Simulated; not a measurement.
# Metal on semiconductor: SiC/MoS2/TaC, part 5 of 5

Wanted: barrier heights, local density of states and T(E) for SiC/MoS2/TaC. The semiconductor is SiC zinc blende(111), undoped, with its far face capped by hydrogen, and the metal is TaC rock salt(111), with MoS2 3R layers between them (two layers in the relaxed core). After relaxation the nearest pair at the metal is C–S at 2.93 Å, at a slant, too long for a bond. The common net has a side of 3.097 Å, which strains the semiconductor by +0.0 %, the layer between by -2.3 % and the metal by -2.2 %, against typed lattice constants near PBE's. The first steps treat the bulk crystals alone.

PBE+D3(BJ) DFT, plane waves, PAW files (the session's first sound run).

So far, transmission at the Fermi level (a spin, zone mean): step 5 (the contact's transmission, atomic planes in the barrier 3 …) 0.00134; step 6 (35 atoms, atomic planes in the barrier 6, gap between the …) 2.8e-6. Also channels of the lower lead: step 5 0.0278.

## 9. The first cell with another functional

This step: PBEsol DFT, plane waves, PAW files; ballistic transmission by layer matching between semi-infinite leads.

System of this step: SiC/MoS2/TaC. The cell holds 32 atoms: 14 C, 7 Si, 2 S, 1 Mo, 7 Ta and 1 H. Cell: a = 3.097 Å, b = 3.097 Å, c = 55.250 Å, α = 90.0°, β = 90.0°, γ = 120.0°. Regions: left electrode, 14 atoms (7 C and 7 Si); barrier, 3 atoms (2 S and 1 Mo); right electrode, 14 atoms (7 C and 7 Ta). Vacuum lies along c.

The first cell is run again with another functional of like gap, which tests the alignment more than the gap.

The input, input.yaml:

```yaml
crystal:
  lattice:
    - [3.097, 0.0, 0.0]
    - [-1.5485, 2.6820806755, 0.0]
    - [0.0, 0.0, 55.2503450614]
  atoms:
    - { symbol: C, position: [0.66666667, 0.33333333, 0.1466054192] }
    - { symbol: Si, position: [0.0, 0.0, 0.1578746418] }
    - { symbol: C, position: [0.0, 0.0, 0.1919871498] }
    - { symbol: Si, position: [0.33333333, 0.66666667, 0.2032563724] }
    - { symbol: C, position: [0.33333333, 0.66666667, 0.2373688804] }
    - { symbol: Si, position: [0.66666667, 0.33333333, 0.248638103] }
    - { symbol: C, position: [0.66666667, 0.33333333, 0.282750611] }
    - { symbol: Si, position: [0.0, 0.0, 0.2940198336] }
    - { symbol: C, position: [0.0, 0.0, 0.3281323416] }
    - { symbol: Si, position: [0.33333333, 0.66666667, 0.3394015642] }
    - { symbol: C, position: [0.33333333, 0.66666667, 0.3735140722] }
    - { symbol: Si, position: [0.66666667, 0.33333333, 0.3847832948] }
    - { symbol: C, position: [0.66666667, 0.33333333, 0.4193635599] }
    - { symbol: Si, position: [0.0, 0.0, 0.4296922558] }
    - { symbol: S, position: [0.0, 0.0, 0.4699422814] }
    - { symbol: Mo, position: [0.66666667, 0.33333333, 0.499781] }
    - { symbol: S, position: [0.0, 0.0, 0.528628965] }
    - { symbol: C, position: [0.33333333, 0.66666667, 0.5707496029] }
    - { symbol: Ta, position: [0.66666667, 0.33333333, 0.5907136498] }
    - { symbol: C, position: [0.0, 0.0, 0.6151190265] }
    - { symbol: Ta, position: [0.33333333, 0.66666667, 0.638590384] }
    - { symbol: C, position: [0.66666667, 0.33333333, 0.6620617415] }
    - { symbol: Ta, position: [0.0, 0.0, 0.6855330989] }
    - { symbol: C, position: [0.33333333, 0.66666667, 0.7090044564] }
    - { symbol: Ta, position: [0.66666667, 0.33333333, 0.7324758139] }
    - { symbol: C, position: [0.0, 0.0, 0.7559471713] }
    - { symbol: Ta, position: [0.33333333, 0.66666667, 0.7794185288] }
    - { symbol: C, position: [0.66666667, 0.33333333, 0.8028898863] }
    - { symbol: Ta, position: [0.0, 0.0, 0.8263612438] }
    - { symbol: C, position: [0.33333333, 0.66666667, 0.8498326012] }
    - { symbol: Ta, position: [0.66666667, 0.33333333, 0.8733039587] }
    - { symbol: H, position: [0.66666667, 0.33333333, 0.1266960413] }
kpoints:
  mp_grid: { grid: [12, 12, 1] }
scf:
  occupations: { method: fermi_dirac, width: 0.1 }
  max_iter: 150
hamiltonian:
  xc: pbesol
efield:
  axis: 3
  dipole_correction: true
output:
  transmission:
    kmesh: [18, 18]
    e_range: [-2.5, 2.5]
    de: 0.05
    leads: [[5, 7], [24, 26]]
  dos: { projected: true, e_range: [-6, 5], de: 0.05 }
  write_potential: true
  write_density: true
  volumetric_format: npy
```

Run with:

```bash
dft run input.yaml --threads 4 --pin off --max-ram 16384MiB --backend cpu --events-out ev --progress --plain --runs-dir out
```

Numbers of over 12 decimals in the logs are rounded to 6 here.

What it wrote:

```text
[...]
Crystal: 32 atoms, lattice volume = 458.932 Å³
Basis set: ecut = 420 eV, 8909 PW (Γ)
Bands: 133, of which v1, the nominal top of the filled ones, is band 101 counted from 1 (100 counted from 0)
Symmetry: 6 space group operations
[...]
k-points: 19 of 144 (time reversal used)
[...]
SCF iter   1: F=—  HF=-83143.446425 eV  |F-HF|=—  |Δ(HF+E_count)|=         —  Δρ=1.44e-2  dr2=1.35e2  ethr=1.77e-3  p=-0.172 e·Å  D=-6.78e-2 V/Å  ΔV_dip=3.75 eV  dr2_dipole=1.26e2  V_vac-E_F(+/−)=5.62/1.89 eV  ⟨swp⟩=8.6  Hψ=13602  notcnv=0  defer=38
[...]
SCF iter  13: F=-83142.792166 eV  HF=-83142.792166 eV  |F-HF|=4.16e-8  |Δ(HF+E_count)|=   1.02e-8  Δρ=1.27e-6  dr2=4.51e-8  ethr=4.95e-11  p=-0.096 e·Å  D=-3.77e-2 V/Å  ΔV_dip=2.08 eV  dr2_dipole=1.01e-9  V_vac-E_F(+/−)=4.91/2.84 eV  ⟨swp⟩=16.1  Hψ=7928  notcnv=0
[...]
SCF 1 converged in 13 iterations: F = -83142.792166 eV  dr2 = 4.51e-8
[...]
transmission: 186 of 1850 steps passed
transmission: 370 of 1850 steps passed
[...]
transmission: 1850 of 1850 steps passed
[...]
SCF converged after 13 iterations
Free energy (F): -83142.792166 eV
[...]
Internal energy: -83142.524984 eV  (E = F + TS)
E sigma→0 (E₀):  -83142.658575 eV
Entropy (-TS):   -0.267183 eV (-8.349 meV/atom)
Fermi energy:    10.596007 eV
Dipole field:    D = -0.037696 V/Å  (p = -0.095605 e·Å, saw-weighted, corrected)
Work function:   Φ+ = 4.9127 eV (in doubt: plateau slope 9.6e-2 eV/Å)   Φ− = 2.8432 eV
[...]
--- Band table (eV; the first three rows and the last of 19) ---
  k-point 0: bands = [... 97 lower, 9.9541, 10.2250, 10.2250, 10.4752, 10.4752, 10.4879, 10.9536, 10.9536, ... 28 higher]
  k-point 1: bands = [... 97 lower, 9.6285, 9.9016, 9.9964, 10.2995, 10.7075, 10.7438, 11.1545, 11.1849, ... 28 higher]
  k-point 2: bands = [... 97 lower, 9.4856, 9.5158, 9.9202, 10.3552, 10.4990, 10.8218, 10.9409, 11.1028, ... 28 higher]
  k-point 18: bands = [... 97 lower, 9.9201, 10.2189, 10.8713, 11.3313, 11.4045, 11.5571, 11.5580, 11.6334, ... 28 higher]
--- Transmission ---
  basis      : 73 plane waves across, 50 finite elements along
  points     : 37, standing for a mesh of 18 x 18
[...]
channels       : 2.777778e-2 a spin
[...]
slowest decay  : 0.0692 /Å at (0.4444, 0.0556)
[...]
channels       : 1.240741e0 a spin
[...]
slowest decay  : 0.2945 /Å at (0.3333, 0.3333)
  junction   : crystal 0 to crystal 1, 16.88 to 40.35 Å
    transmission   : 1.513203e-3 a spin
[...]
```

It took 2.4 min on 4 threads of Arm Neoverse V2, shared host; peak memory 2.3 GiB.

The run converged, but its result is set aside: the leads' potential steps by 152 meV from one period to the next, far too much for a lead.

## 10. A repeat with changed settings

This step: PBE DFT, plane waves, PAW files; ballistic transmission by layer matching between semi-infinite leads; changed: output.transmission.kmesh = [4, 4].

It is meant to test whether the mesh across the current is converged. Where the input is shown as a difference, that is against the step before, not the twin.

Edit input.yaml of step 9 so:

```diff
@@ -44,3 +44,3 @@
 hamiltonian:
-  xc: pbesol
+  xc: pbe
 efield:
@@ -50,3 +50,3 @@
   transmission:
-    kmesh: [18, 18]
+    kmesh: [4, 4]
     e_range: [-2.5, 2.5]
```

What it wrote:

```text
[...]
Crystal: 32 atoms, lattice volume = 458.932 Å³
Basis set: ecut = 420 eV, 8909 PW (Γ)
Bands: 133, of which v1, the nominal top of the filled ones, is band 101 counted from 1 (100 counted from 0)
Symmetry: 6 space group operations
[...]
k-points: 19 of 144 (time reversal used)
[...]
SCF iter   1: F=—  HF=-84274.392855 eV  |F-HF|=—  |Δ(HF+E_count)|=         —  Δρ=1.41e-2  dr2=1.53e2  ethr=1.77e-3  p=-0.172 e·Å  D=-6.78e-2 V/Å  ΔV_dip=3.75 eV  dr2_dipole=1.37e2  V_vac-E_F(+/−)=5.50/1.77 eV  ⟨swp⟩=9.1  Hψ=13695  notcnv=0  defer=35
[...]
SCF iter  12: F=-84273.732502 eV  HF=-84273.732502 eV  |F-HF|=6.82e-8  |Δ(HF+E_count)|=   8.86e-9  Δρ=1.81e-6  dr2=8.01e-8  ethr=4.95e-11  p=-0.095 e·Å  D=-3.76e-2 V/Å  ΔV_dip=2.08 eV  dr2_dipole=4.52e-11  V_vac-E_F(+/−)=4.83/2.77 eV  ⟨swp⟩=15.7  Hψ=9832  notcnv=0
[...]
SCF 1 converged in 12 iterations: F = -84273.732502 eV  dr2 = 8.01e-8
[...]
transmission: 20 of 200 steps passed
transmission: 40 of 200 steps passed
[...]
transmission: 200 of 200 steps passed
[...]
SCF converged after 12 iterations
Free energy (F): -84273.732502 eV
[...]
Internal energy: -84273.465045 eV  (E = F + TS)
E sigma→0 (E₀):  -84273.598773 eV
Entropy (-TS):   -0.267457 eV (-8.358 meV/atom)
Fermi energy:    10.728541 eV
Dipole field:    D = -0.037565 V/Å  (p = -0.095274 e·Å, saw-weighted, corrected)
Work function:   Φ+ = 4.8302 eV (in doubt: plateau slope 1.0e-1 eV/Å)   Φ− = 2.7689 eV
[...]
--- Band table (eV; the first three rows and the last of 19) ---
  k-point 0: bands = [... 97 lower, 10.0914, 10.3633, 10.3633, 10.5959, 10.6052, 10.6052, 11.0963, 11.0963, ... 28 higher]
  k-point 1: bands = [... 97 lower, 9.7573, 10.0423, 10.1416, 10.4403, 10.8493, 10.8748, 11.2693, 11.3096, ... 28 higher]
  k-point 2: bands = [... 97 lower, 9.6199, 9.6564, 10.0635, 10.5033, 10.6396, 10.9445, 11.0888, 11.2391, ... 28 higher]
  k-point 18: bands = [... 97 lower, 10.0515, 10.3560, 10.9967, 11.4501, 11.5498, 11.6942, 11.6944, 11.7687, ... 28 higher]
--- Transmission ---
  basis      : 73 plane waves across, 50 finite elements along
  points     : 4, standing for a mesh of 4 x 4
[...]
channels       : 1.875000e-1 a spin
[...]
slowest decay  : 0.2534 /Å at (0.0000, 0.0000)
[...]
channels       : 1.500000e0 a spin
[...]
junction   : crystal 0 to crystal 1, 16.88 to 40.35 Å
    transmission   : 1.218277e-2 a spin
[...]
```

Wall time 84 s (4 threads); peak memory 2.4 GiB.

Residual by cycle:

cycle, log10 residual and a bar from the least value:
```
        1        2.2 ##############################
        2        1.1 ###########################
        3       -0.4 ######################
        4       -1.2 ###################
        5       -2.1 ################
        6       -2.5 ###############
        7       -3.1 #############
        8       -3.6 ###########
        9       -4.6 ########
       10       -5.4 ######
       11       -6.1 ###
       12       -7.1
```

The run finished with changed settings (output.transmission.kmesh = [4, 4]); it serves as a test.

The mean transmission between -2.50 and +2.50 eV is 0.0310 against 0.0461 in the twin: a change of -33 %, at 0.66 times the CPU time.

The two runs compared:

```csv
quantity,this run,sound run,difference
"transmission at the Fermi level (a spin, zone mean)",0.012183,0.0013402,0.0108
channels of the lower lead,0.1875,0.027778,0.160
channels of the upper lead,1.5,1.2407,0.259
```

One result that differs is the transmission at the Fermi level (a spin, zone mean), 0.0122 against 0.00134.

## 11. Summary of results

```
valence edge of the semiconductor lead against the Fermi level, 3 planes    : -1.50 eV
conduction edge of the semiconductor lead against the Fermi level, 3 planes : -0.15 eV
valence edge of the semiconductor lead against the Fermi level, 6 planes    : -1.45 eV
conduction edge of the semiconductor lead against the Fermi level, 6 planes : -0.10 eV
valence edge of the semiconductor lead against the Fermi level, 9 planes    : -1.45 eV
conduction edge of the semiconductor lead against the Fermi level, 9 planes : -0.10 eV
```

In words: The metal's Fermi level lies inside the conduction band of the semiconductor (edges at -1.50 and -0.15 eV), so no Schottky barrier is left for electrons in the semiconductor, and the layer between limits the current. The edges are read from the typed mesh and energy grid, to 0.05 eV at best; the semiconductor's potential still steps by 148 meV a period, so they depend on where the lead is cut. Adding 6 atomic planes to the layer under the metal moves the conduction edge by +0.05 eV, about one grid step or less. The semiconductor is undoped and only a few nanometres thick, with its far face capped by hydrogen. A semilocal functional narrows gaps, and the two barriers add up to the gap, so their sum is too small. No spin-orbit coupling, phonons, disorder or image charges enter; the interfaces are ordered, one cell wide and lattice-matched by strain. Semilocal gaps are too small, which can bring a band edge of the barrier nearer to the Fermi level than it is.

[Logs are printed without paths, hosts, clocks, repeated set-up lines and the standing remarks that a program may print on its own settings, such as how far it seeks lower states.]

[Hosts, paths, dates, database ids (printed as entryN), source tags and the programs' standing remarks are cut or masked in the printed files.]
